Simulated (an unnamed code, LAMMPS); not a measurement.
# Amorphous Hg33S25Se8 (66 atoms): cheaper and dearer calculations compared, part 2 of 3

One fixed geometry of amorphous Hg33S25Se8 (66 atoms) is solved on a ladder of settings. A setting counts as converged where the r.m.s. difference of forces stays under 1 % of the r.m.s. force.

unnamed code; Kohn-Sham DFT, PBE, PAW (set soft_2), plane waves.

The cell: 33 Hg, 25 S and 8 Se. The quench rate of 300 K/ps is orders of magnitude faster than experiment. The network of bonds at the start is that of the classical potential that made the cell. Only the Γ point is sampled, in a cell whose shortest periodic width is 12 Å. The levels lack spin–orbit coupling.

So far. Step 4 (Support functions low): Forces differ from the reference by 0.81 meV/Å r.m.s., 0.21 % of their size, well within a tolerance of 1 %; the energy by -1.5 meV/atom. It took 3.1 min and 16 cycles; the reference's time can't be set against it, since the two runs asked for unlike analyses.

## (5) Cutoff 500 eV

The basis is enlarged, to see how much basis error the reference still holds. It goes from 420 to 500 eV.

This step: Kohn-Sham DFT, PBE, PAW (set soft_2), plane waves (unnamed code).

File input.yaml:

```yaml
crystal:
  lattice:
    - [12.034, 0.0, 0.0]
    - [0.0, 12.034, 0.0]
    - [0.0, 0.0, 12.034]
  atoms:
    [... the 66 atom lines of step 3 ...]
kpoints:
  mp_grid: { grid: [1, 1, 1] }
hamiltonian:
  xc: pbe
scf:
  occupations: { method: gaussian, width: 0.05 }
output:
  forces: true
  stress: true
  populations: true
  dos:
    method: { smearing: { sigma: 0.08 } }
    de: 0.1
    projected: { site_lists: { Hg: [Hg], S: [S], Se: [Se] } }
  eigenvalues: true
basis:
  ecutwfc: "500 eV"
```

Run with:

```sh
> dft run input.yaml --threads 4 --pin off --max-ram 8192MiB --backend cpu --events-out ev --progress --plain --runs-dir out
```

Numbers of over 12 decimals in the logs are rounded to 6 here.

The log of the run:

```text
[...]
Crystal: 66 atoms, lattice volume = 1742.730 Å³
Basis set: ecut = 500 eV, 44059 PW (Γ), exchange–correlation on 180×180×180 points (8 copies of the dense FFT grid, shifted against one another)
Bands: 563, of which v1, the nominal top of the filled ones, is band 469 counted from 1 (468 counted from 0)
Symmetry: 1 space group operations
[...]
k-points: 1
[...]
SCF iter   1: F=—  HF=-522134.778339 eV  |F-HF|=—  |Δ(HF+E_count)|=         —  Δρ=4.77e-3  dr2=1.13e0  ethr=1.77e-3  ⟨swp⟩=5.0  Hψ=1838  notcnv=0  defer=57
[...]
SCF iter  12: F=—  HF=-522134.672816 eV  |F-HF|=—  |Δ(HF+E_count)|=   8.28e-8  Δρ=1.75e-6  dr2=1.31e-7  ethr=8.17e-11  ⟨swp⟩=2.0  Hψ=734  notcnv=0  defer=84
SCF iter  13: F=-522134.672816 eV  HF=-522134.672816 eV  |F-HF|=2.44e-8  |Δ(HF+E_count)|=   9.37e-9  Δρ=8.19e-7  dr2=3.20e-8  ethr=1.07e-11  ⟨swp⟩=11.0  Hψ=2440  notcnv=0
SCF 1 converged in 13 iterations: F = -522134.672816 eV  dr2 = 3.20e-8
[...]
SCF converged after 13 iterations
Free energy (F): -522134.672816 eV
[...]
Internal energy: -522134.626479 eV  (E = F + TS)
E sigma→0 (E₀):  -522134.649647 eV
Entropy (-TS):   -0.046336 eV (-0.702 meV/atom)
Fermi energy:    8.459418 eV
[...]
Σ components = -522134.672816   (vs F -522134.672816, Δ=0.00e0)
--- Forces (eV/Å), atoms counted from 1 ---
  atom   1  Hg    -0.49273503     0.56416072     0.17943079
  atom   2  Hg     0.48409828     0.07436410     0.40732540
  atom   3  Hg    -0.35904674     0.12005721     0.79481209
  atom   4  Hg     0.35571521    -0.12086507    -0.58441365
[...]
atom  66  Se     0.05088661    -0.33824315    -0.20070544
  max |Σ_I F_I| component: 9.44e-6 eV/Å
--- Stress (GPa, compression-positive) ---
        1.926692       0.331249       0.537353
        0.331249       0.519244       0.413837
        0.537353       0.413837       1.280797
  P = ⅓ Tr σ = 1.2422 GPa (12.422 kbar)
--- Band table (eV) ---
[...]
--- Löwdin populations: 66 sites ---
  site symbol       q [e]
     0     Hg     19.2211
     1     Hg     18.9949
     2     Hg     19.1235
[...]
65     Se     16.5335
  spilling = 0.007693 (of n_electrons = 938.000000)
```

Elapsed: 46 s, on 4 threads of Arm Neoverse V2, shared host; peak memory 3.4 GiB; 3 min of CPU time.

Forces differ from the reference by 0.19 meV/Å r.m.s., 0.049 % of their size, well within a tolerance of 1 %; the energy by -1.1 meV/atom.

## (6) Functional revPBE

This functional strengthens the gradient correction of exchange, which tends to weaken binding against PBE.

This step: Kohn-Sham DFT, revPBE, PAW (set soft_2), plane waves (unnamed code).

input.yaml, the sections that differ from step 5:

```yaml
hamiltonian:
  xc: revpbe
output:
  forces: true
  stress: true
  populations: intrinsic
  dos:
    method: { smearing: { sigma: 0.1 } }
    de: 0.1
    projected: { site_lists: { Hg: [Hg], S: [S], Se: [Se] } }
  eigenvalues: true
# crystal, kpoints, scf: as in step 5
# basis: removed
```

The log of the run:

```text
[...]
Crystal: 66 atoms, lattice volume = 1742.730 Å³
Basis set: ecut = 420 eV, 34049 PW (Γ), exchange–correlation on 162×162×162 points (8 copies of the dense FFT grid, shifted against one another)
Bands: 563, of which v1, the nominal top of the filled ones, is band 469 counted from 1 (468 counted from 0)
Symmetry: 1 space group operations
[...]
k-points: 1
[...]
SCF iter   1: F=—  HF=-522574.137275 eV  |F-HF|=—  |Δ(HF+E_count)|=         —  Δρ=5.35e-3  dr2=1.43e0  ethr=1.77e-3  ⟨swp⟩=5.0  Hψ=1838  notcnv=0  defer=55
[...]
SCF iter  12: F=—  HF=-522574.003412 eV  |F-HF|=—  |Δ(HF+E_count)|=   7.09e-8  Δρ=2.13e-6  dr2=2.02e-7  ethr=7.66e-11  ⟨swp⟩=2.0  Hψ=578  notcnv=0  defer=84
SCF iter  13: F=-522574.003412 eV  HF=-522574.003412 eV  |F-HF|=3.77e-8  |Δ(HF+E_count)|=   1.91e-8  Δρ=1.06e-6  dr2=5.01e-8  ethr=1.07e-11  ⟨swp⟩=11.0  Hψ=2598  notcnv=0
SCF 1 converged in 13 iterations: F = -522574.003412 eV  dr2 = 5.01e-8
[...]
SCF converged after 13 iterations
Free energy (F): -522574.003412 eV
[...]
Internal energy: -522573.957225 eV  (E = F + TS)
E sigma→0 (E₀):  -522573.980318 eV
Entropy (-TS):   -0.046186 eV (-0.700 meV/atom)
Fermi energy:    8.566083 eV
[...]
Σ components = -522574.003412   (vs F -522574.003412, Δ=0.00e0)
--- Forces (eV/Å), atoms counted from 1 ---
  atom   1  Hg    -0.52463104     0.57751704     0.19234817
  atom   2  Hg     0.51615526     0.06720748     0.41420318
  atom   3  Hg    -0.38982942     0.13356061     0.82425464
  atom   4  Hg     0.34318152    -0.13433922    -0.58654382
[...]
atom  66  Se     0.05715123    -0.35612049    -0.19562705
  max |Σ_I F_I| component: 1.30e-5 eV/Å
--- Stress (GPa, compression-positive) ---
        3.444827       0.337075       0.542676
        0.337075       2.041733       0.405528
        0.542676       0.405528       2.791830
  P = ⅓ Tr σ = 2.7595 GPa (27.595 kbar)
--- Band table (eV) ---
[...]
--- intrinsic populations: 66 sites ---
  site symbol       q [e]
     0     Hg     19.2658
     1     Hg     19.0181
     2     Hg     19.1771
[...]
65     Se     16.6944
  spilling = -0.000000 (of n_electrons = 938.000000)
```

Wall time 39 s (4 threads); peak memory 2.7 GiB; 2.5 min of CPU time.

Forces differ from the reference by 18 meV/Å r.m.s., 4.6 % of their size; the pressure by +1.5 GPa.

## (7) Accuracy high

The program's preset is set to high. The cutoff stays at 420 eV, so this doesn't test the plane-wave basis.

This step: Kohn-Sham DFT, PBE, PAW (set soft_2), plane waves (unnamed code).

input.yaml, the sections that differ from step 6:

```yaml
hamiltonian:
  xc: pbe
output:
  forces: true
  stress: true
  populations: true
  dos:
    method: { smearing: { sigma: 0.15 } }
    de: 0.1
    projected: { site_lists: { Hg: [Hg], S: [S], Se: [Se] } }
  eigenvalues: true
accuracy: high
# crystal, kpoints, scf: as in step 6
```

The log of the run:

```text
[...]
Crystal: 66 atoms, lattice volume = 1742.730 Å³
Basis set: ecut = 420 eV, 34049 PW (Γ), exchange–correlation on 192×192×192 points (8 copies of the dense FFT grid, shifted against one another)
Bands: 563, of which v1, the nominal top of the filled ones, is band 469 counted from 1 (468 counted from 0)
Symmetry: 1 space group operations
[...]
k-points: 1
[...]
SCF iter   1: F=—  HF=-522134.706180 eV  |F-HF|=—  |Δ(HF+E_count)|=         —  Δρ=4.74e-3  dr2=1.13e0  ethr=1.77e-3  ⟨swp⟩=5.0  Hψ=1838  notcnv=0  defer=55
[...]
SCF iter  15: F=—  HF=-522134.603245 eV  |F-HF|=—  |Δ(HF+E_count)|=  4.66e-10  Δρ=2.22e-7  dr2=2.38e-9  ethr=1.00e-12  ⟨swp⟩=2.0  Hψ=578  notcnv=0
SCF iter  16: F=-522134.603245 eV  HF=-522134.603245 eV  |F-HF|=1.16e-9  |Δ(HF+E_count)|=  1.16e-10  Δρ=1.38e-7  dr2=9.17e-10  ethr=1.00e-12  ⟨swp⟩=3.0  Hψ=1416  notcnv=0
SCF 1 converged in 16 iterations: F = -522134.603245 eV  dr2 = 9.17e-10
[...]
SCF converged after 16 iterations
Free energy (F): -522134.603245 eV
[...]
Internal energy: -522134.556909 eV  (E = F + TS)
E sigma→0 (E₀):  -522134.580077 eV
Entropy (-TS):   -0.046336 eV (-0.702 meV/atom)
Fermi energy:    8.459573 eV
[...]
Σ components = -522134.603245   (vs F -522134.603245, Δ=0.00e0)
--- Forces (eV/Å), atoms counted from 1 ---
  atom   1  Hg    -0.49316773     0.56444999     0.17938118
  atom   2  Hg     0.48411560     0.07428006     0.40758196
  atom   3  Hg    -0.35948789     0.12001594     0.79506778
  atom   4  Hg     0.35562474    -0.12083850    -0.58455163
[...]
atom  66  Se     0.05089203    -0.33830815    -0.20068962
  max |Σ_I F_I| component: 3.73e-6 eV/Å
--- Stress (GPa, compression-positive) ---
        1.929247       0.331124       0.537451
        0.331124       0.521905       0.413996
        0.537451       0.413996       1.283415
  P = ⅓ Tr σ = 1.2449 GPa (12.449 kbar)
--- Band table (eV) ---
[...]
--- Löwdin populations: 66 sites ---
  site symbol       q [e]
     0     Hg     19.2212
     1     Hg     18.9950
     2     Hg     19.1235
[...]
65     Se     16.5335
  spilling = 0.007693 (of n_electrons = 938.000000)
```

Elapsed: 44 s, on 4 threads; peak memory 2.9 GiB.

Forces differ from the reference by 0.007 meV/Å r.m.s., 0.0018 % of their size, well within a tolerance of 1 %.

## (8) Functional PBEsol

PBEsol restores the gradient expansion of exchange for slowly varying densities and usually gives shorter bonds in solids than PBE.

This step: Kohn-Sham DFT, PBEsol, PAW (set soft_2), plane waves (unnamed code).

input.yaml, the sections that differ from step 7:

```yaml
hamiltonian:
  xc: pbesol
output:
  forces: true
  stress: true
  populations: intrinsic
  dos:
    method: { smearing: { sigma: 0.1 } }
    de: 0.1
    projected: { site_lists: { Hg: [Hg], S: [S], Se: [Se] } }
  eigenvalues: true
# crystal, kpoints, scf: as in step 7
# accuracy: removed
```

The log of the run:

```text
[...]
Crystal: 66 atoms, lattice volume = 1742.730 Å³
Basis set: ecut = 420 eV, 34049 PW (Γ), exchange–correlation on 162×162×162 points (8 copies of the dense FFT grid, shifted against one another)
Bands: 563, of which v1, the nominal top of the filled ones, is band 469 counted from 1 (468 counted from 0)
Symmetry: 1 space group operations
[...]
k-points: 1
[...]
SCF iter   1: F=—  HF=-516548.859439 eV  |F-HF|=—  |Δ(HF+E_count)|=         —  Δρ=6.28e-3  dr2=1.71e0  ethr=1.77e-3  ⟨swp⟩=6.0  Hψ=1987  notcnv=0  defer=15
[...]
SCF iter  12: F=—  HF=-516548.617278 eV  |F-HF|=—  |Δ(HF+E_count)|=   1.04e-7  Δρ=1.97e-6  dr2=1.67e-7  ethr=9.80e-11  ⟨swp⟩=2.0  Hψ=746  notcnv=0  defer=84
SCF iter  13: F=-516548.617278 eV  HF=-516548.617278 eV  |F-HF|=5.02e-8  |Δ(HF+E_count)|=   1.39e-8  Δρ=1.12e-6  dr2=5.90e-8  ethr=1.07e-11  ⟨swp⟩=10.0  Hψ=2380  notcnv=0
SCF 1 converged in 13 iterations: F = -516548.617278 eV  dr2 = 5.90e-8
[...]
SCF converged after 13 iterations
Free energy (F): -516548.617278 eV
[...]
Internal energy: -516548.570059 eV  (E = F + TS)
E sigma→0 (E₀):  -516548.593668 eV
Entropy (-TS):   -0.047219 eV (-0.715 meV/atom)
Fermi energy:    8.312241 eV
[...]
Σ components = -516548.617278   (vs F -516548.617278, Δ=0.00e0)
--- Forces (eV/Å), atoms counted from 1 ---
  atom   1  Hg    -0.37661682     0.52355867     0.16682408
  atom   2  Hg     0.38287970     0.12104322     0.38411362
  atom   3  Hg    -0.23004357     0.06638721     0.67330151
  atom   4  Hg     0.38815009    -0.08465048    -0.58111607
[...]
atom  66  Se     0.03446400    -0.29406821    -0.23596642
  max |Σ_I F_I| component: 1.76e-5 eV/Å
--- Stress (GPa, compression-positive) ---
       -1.300348       0.342362       0.521910
        0.342362      -2.743409       0.426534
        0.521910       0.426534      -1.944441
  P = ⅓ Tr σ = -1.9961 GPa (-19.961 kbar)
--- Band table (eV) ---
[...]
--- intrinsic populations: 66 sites ---
  site symbol       q [e]
     0     Hg     19.2765
     1     Hg     19.0396
     2     Hg     19.1884
[...]
65     Se     16.6852
  spilling = 0.000000 (of n_electrons = 938.000000)
```

Wall time 38 s (4 threads); peak memory 2.7 GiB; 2.5 min of CPU time.

Forces differ from the reference by 60 meV/Å r.m.s., 15 % of their size; the pressure by -3.2 GPa.

## (9) Own harder PAW set (690 eV)

The potentials are swapped, which tests an error that a higher cutoff doesn't remove. Both sets freeze the same number of core electrons. Besides, the cutoff goes from 420 to 690 eV.

This step: Kohn-Sham DFT, PBE, PAW (dft set), plane waves (unnamed code).

input.yaml, the sections that differ from step 8:

```yaml
hamiltonian:
  xc: pbe
  pseudopotentials: { kind: paw, source: dft }
output:
  forces: true
  stress: true
  populations: true
  dos:
    method: { smearing: { sigma: 0.15 } }
    de: 0.1
    projected: { site_lists: { Hg: [Hg], S: [S], Se: [Se] } }
  eigenvalues: true
# crystal, kpoints, scf: as in step 8
```

The log of the run:

```text
[...]
Crystal: 66 atoms, lattice volume = 1742.730 Å³
Basis set: ecut = 690 eV, 71711 PW (Γ), exchange–correlation on 240×240×240 points (8 copies of the dense FFT grid, shifted against one another)
Bands: 563, of which v1, the nominal top of the filled ones, is band 469 counted from 1 (468 counted from 0)
Symmetry: 1 space group operations
[...]
k-points: 1
[...]
SCF iter   1: F=—  HF=-523272.545934 eV  |F-HF|=—  |Δ(HF+E_count)|=         —  Δρ=3.52e-2  dr2=8.61e1  ethr=3.10e-3  ⟨swp⟩=6.0  Hψ=2016  notcnv=0  defer=41
[...]
SCF iter  13: F=—  HF=-523262.089963 eV  |F-HF|=—  |Δ(HF+E_count)|=   4.69e-8  Δρ=2.14e-6  dr2=1.67e-7  ethr=5.27e-11  ⟨swp⟩=2.0  Hψ=947  notcnv=0  defer=84
SCF iter  14: F=-523262.089963 eV  HF=-523262.089963 eV  |F-HF|=4.34e-8  |Δ(HF+E_count)|=   2.04e-8  Δρ=1.19e-6  dr2=5.26e-8  ethr=1.07e-11  ⟨swp⟩=13.0  Hψ=3330  notcnv=0
SCF 1 converged in 14 iterations: F = -523262.089963 eV  dr2 = 5.26e-8
[...]
SCF converged after 14 iterations
Free energy (F): -523262.089963 eV
[...]
Internal energy: -523262.043689 eV  (E = F + TS)
E sigma→0 (E₀):  -523262.066826 eV
Entropy (-TS):   -0.046274 eV (-0.701 meV/atom)
Fermi energy:    8.561597 eV
[...]
Σ components = -523262.089963   (vs F -523262.089963, Δ=0.00e0)
--- Forces (eV/Å), atoms counted from 1 ---
  atom   1  Hg    -0.49402888     0.56331673     0.17797201
  atom   2  Hg     0.48559789     0.07387635     0.40687739
  atom   3  Hg    -0.36055846     0.11987638     0.79685439
  atom   4  Hg     0.35595737    -0.12257180    -0.58255718
[...]
atom  66  Se     0.05104115    -0.34088090    -0.20039951
  max |Σ_I F_I| component: 1.98e-5 eV/Å
--- Stress (GPa, compression-positive) ---
        1.948839       0.330400       0.538210
        0.330400       0.539791       0.414302
        0.538210       0.414302       1.301666
  P = ⅓ Tr σ = 1.2634 GPa (12.634 kbar)
--- Band table (eV) ---
[...]
--- Löwdin populations: 66 sites ---
  site symbol       q [e]
     0     Hg     19.2222
     1     Hg     18.9945
     2     Hg     19.1249
[...]
65     Se     16.5396
  spilling = 0.007385 (of n_electrons = 938.000000)
```

Run time: 89 s. Hardware: 4 threads; peak memory 5.5 GiB; 5.8 min of CPU time.

Keys that differ from the reference: hamiltonian.pseudopotentials.kind = "paw" and hamiltonian.pseudopotentials.source = "dft".

Forces differ from the reference by 1.5 meV/Å r.m.s., 0.39 % of their size. It took 89 s and 14 cycles; the reference's time can't be set against it, since the two runs asked for unlike analyses.

## (10) Other settings

Changed here: scf.occupations.method = "methfessel_paxton" and scf.occupations.width = 0.2.

This step: Kohn-Sham DFT, PBE, PAW (set soft_2), plane waves (unnamed code).

input.yaml, the sections that differ from step 9:

```yaml
hamiltonian:
  xc: pbe
scf:
  occupations: { method: methfessel_paxton, width: 0.2 }
output:
  forces: true
  stress: true
  populations: true
  dos:
    method: { smearing: { sigma: 0.08 } }
    de: 0.1
    projected: { site_lists: { Hg: [Hg], S: [S], Se: [Se] } }
  eigenvalues: true
# crystal, kpoints: as in step 9
```

The log of the run:

```text
[...]
Crystal: 66 atoms, lattice volume = 1742.730 Å³
Basis set: ecut = 420 eV, 34049 PW (Γ), exchange–correlation on 162×162×162 points (8 copies of the dense FFT grid, shifted against one another)
Bands: 563, of which v1, the nominal top of the filled ones, is band 469 counted from 1 (468 counted from 0)
Symmetry: 1 space group operations
[...]
k-points: 1
[...]
SCF iter   1: F=—  HF=-522134.674206 eV  |F-HF|=—  |Δ(HF+E_count)|=         —  Δρ=4.30e-3  dr2=8.83e-1  ethr=1.77e-3  ⟨swp⟩=6.0  Hψ=1904  notcnv=0  defer=3
[...]
SCF iter  12: F=-522134.590163 eV  HF=-522134.590163 eV  |F-HF|=5.70e-8  |Δ(HF+E_count)|=   4.70e-8  S|Δr|=    0.00e0  Δρ=1.33e-6  dr2=7.14e-8  ethr=1.07e-11  ⟨swp⟩=12.0  Hψ=2554  notcnv=0
SCF 1 converged in 12 iterations: F = -522134.590163 eV  dr2 = 7.14e-8
[...]
SCF converged after 12 iterations
[...]
Free energy (F): -522134.590163 eV
[...]
Internal energy: -522134.566111 eV  (E = F + TS)
E sigma→0 (E₀):  -522134.584150 eV
Entropy (-TS):   -0.024051 eV (-0.364 meV/atom)
Fermi energy:    8.455936 eV
Step filling:    the computed levels leave a gap of 0.0660 eV = 0.3 smearing widths at the electron count; against every level under it full and every level over it empty, smearing changes F+E_penalty+E_count by +4.851 meV and its σ→0 estimate by +10.863 meV
[...]
--- Forces (eV/Å), atoms counted from 1 ---
  atom   1  Hg    -0.49240662     0.57404419     0.17563268
  atom   2  Hg     0.48628950     0.05691952     0.40912357
  atom   3  Hg    -0.35868499     0.10622945     0.78880821
  atom   4  Hg     0.37204037    -0.09728675    -0.60158191
  atom   5  Hg     0.04311855    -0.08633692     0.17201564
  atom   6  Hg    -0.25694927    -0.09115958    -0.55290624
  atom   7  Hg     0.02504847     0.00469965     0.01001006
  atom   8  Hg    -0.10614775     0.46688656    -0.07349333
  atom   9  Hg     0.24915988    -0.42448939     0.28204126
  atom  10  Hg    -0.72340450    -0.31172774     0.10930431
  atom  11  Hg    -0.15702879    -0.45093647    -0.77203174
  atom  12  Hg    -0.25959777     0.33028353     0.13205908
  atom  13  Hg     0.80768585    -0.12480236     0.00531364
  atom  14  Hg    -0.03195190    -0.49858276    -0.17978596
[...]
atom  65  Se    -0.13348987     0.62928892     0.06660163
  atom  66  Se     0.02998857    -0.33693478    -0.20585872
  max |Σ_I F_I| component: 2.13e-5 eV/Å
--- Stress (GPa, compression-positive) ---
        1.905824       0.340168       0.523307
        0.340168       0.538061       0.426066
        0.523307       0.426066       1.292950
  P = ⅓ Tr σ = 1.2456 GPa (12.456 kbar)
--- Band table (eV) ---
[...]
--- Löwdin populations: 66 sites ---
  site symbol       q [e]
     0     Hg     19.2219
     1     Hg     18.9934
     2     Hg     19.1244
[...]
65     Se     16.5349
  spilling = 0.007690 (of n_electrons = 938.000000)
```

It took 37 s on 4 threads; peak memory 2.7 GiB; 2.4 min of CPU time.

Forces differ from the reference by 19 meV/Å r.m.s., 4.9 % of their size, over a tolerance of 1 %; the energy by +0.20 meV/atom.

## (11) All settings compared

Differences are against the plane-wave reference (Kohn-Sham DFT, PBE, PAW (set soft_2), plane waves), whose r.m.s. force component is 0.391 eV/Å. Energies are set beside the reference only for runs with its functional, potentials and electron count. The program adds a Pulay correction for the finite basis to its stress, so pressure follows the cutoff otherwise than in a code without one. Times are for 4 threads of Arm Neoverse V2, shared host. The reference's time includes ELF and grids, which some other runs skip.

```csv
run,"Δ force, r.m.s. (meV/Å)",share of r.m.s. force (%),Δ energy (meV/atom),Δ pressure (GPa),cycles,time,host memory (GiB)
reference,-,-,-,-,13,44 s,2.7
support functions low,0.808,0.207,-1.48,0.0126,16,3.1 min,3.1
cutoff 500 eV,0.192,0.0493,-1.05,-0.0026,13,46 s,3.4
functional revPBE,17.9,4.57,-,1.51,13,39 s,2.7
accuracy high,0.007,0.0018,0,0,16,44 s,2.9
functional PBEsol,60.0,15.4,-,-3.24,13,38 s,2.7
own harder PAW set (690 eV),1.52,0.390,-,0.0186,14,89 s,5.5
scf.occupations.method = "methfessel_paxton" and scf.occupations.width = 0.2,19.2,4.91,0.198,8.0e-4,12,37 s,2.7
```

[end of part 2 of 3]

[Logs are printed without paths, hosts, clocks, repeated set-up lines and the standing remarks that a program may print on its own settings, such as how far it seeks lower states.]

[Hosts, paths, dates, database ids (printed as entryN), source tags and the programs' standing remarks are cut or masked in the printed files.]
